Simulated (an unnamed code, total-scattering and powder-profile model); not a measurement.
# A powder scan of Sc3AlSn

Simulated profile: kinematic lines, pseudo-Voigt shape with a Gaussian part from the instrument and a Lorentzian part 0.9λ/(D cos θ) + 4ε tan θ from the sample; no absorption or asymmetry.

Set-up: X-rays of λ = 0.3542 Å; 2° to 20° in steps of 0.003°; instrument width H² = U tan²θ + V tan θ + W with U = 0.00243, V = -8.12e-05, W = 0.000281 deg²; strongest peak 100000 counts, Poisson noise, background 1 % of it at low angle. The phase is pure Sc3AlSn. A made-up structure: cell and coordinates come from a PBEsol relaxation of a made-up starting structure. Peaks picked from the smoothed scan:

```csv
2θ (°),height,FWHM (°)
4.043,10.4,0.023
5.719,49.7,0.023
7.006,100.0,0.023
8.091,77.5,0.023
9.048,6.7,0.023
9.914,23.2,0.023
11.452,53.1,0.023
12.149,3.6,0.023
12.809,10.5,0.023
13.437,39.4,0.023
14.038,17.5,0.023
14.614,1.5,0.024
15.169,11.8,0.023
16.223,7.6,0.023
16.725,1.9,0.025
17.214,5.5,0.024
17.690,13.4,0.024
18.153,18.9,0.024
18.605,1.3,0.025
19.047,2.4,0.025
19.902,12.5,0.024
```

Picked widths are read at half the prominence, so those of peaks with close neighbours or at the end of the range are artefacts.

Q: What cell do the peaks give, and how far can it be trusted?

On cubic axes (1/d² = (h² + k² + l²)/a²) the peaks free of neighbours at other d are 4.043° = 100, 5.719° = 110, 7.006° = 111, 8.091° = 200, 9.048° = 210, 9.914° = 211, 11.452° = 220, 12.149° = 221+300, 12.809° = 310, 13.437° = 311, 14.038° = 222, 15.169° = 321, 16.223° = 400, 16.725° = 410+322, 17.214° = 411+330, 17.690° = 331, 18.153° = 420, 19.047° = 332. Least squares on the picked positions gives a = 5.0206 Å, r.m.s. 0.0002° in 2θ. The other picked peaks are weak, overlap or lie at the end of the range, and are left out of the fit.

The simulation used a = 5.0206 Å in Pm-3m, with crystallites of 200 nm; 21 lines above 0.2 % of the strongest lie in the range and 21 maxima were picked. The fitted edges miss the true ones by up to 0.0000 Å.

In the true structure no condition holds for general hkl: the lattice is primitive. The space group sets no further condition on zones or rows. Absences alone leave P23, Pm-3, P432, P-43m and Pm-3m; intensities must choose among them.

The run (unnamed code, cell relaxation, PBEsol, Sc3AlSn, 5 atoms, k-mesh 6×6×6, cutoff 420 eV) took 5.8 s on 4 threads of Arm Neoverse V2, shared host.

[Logs are printed without paths, hosts, clocks, repeated set-up lines and the standing remarks that a program may print on its own settings, such as how far it seeks lower states.]

[A formula made up here can match a known compound.]
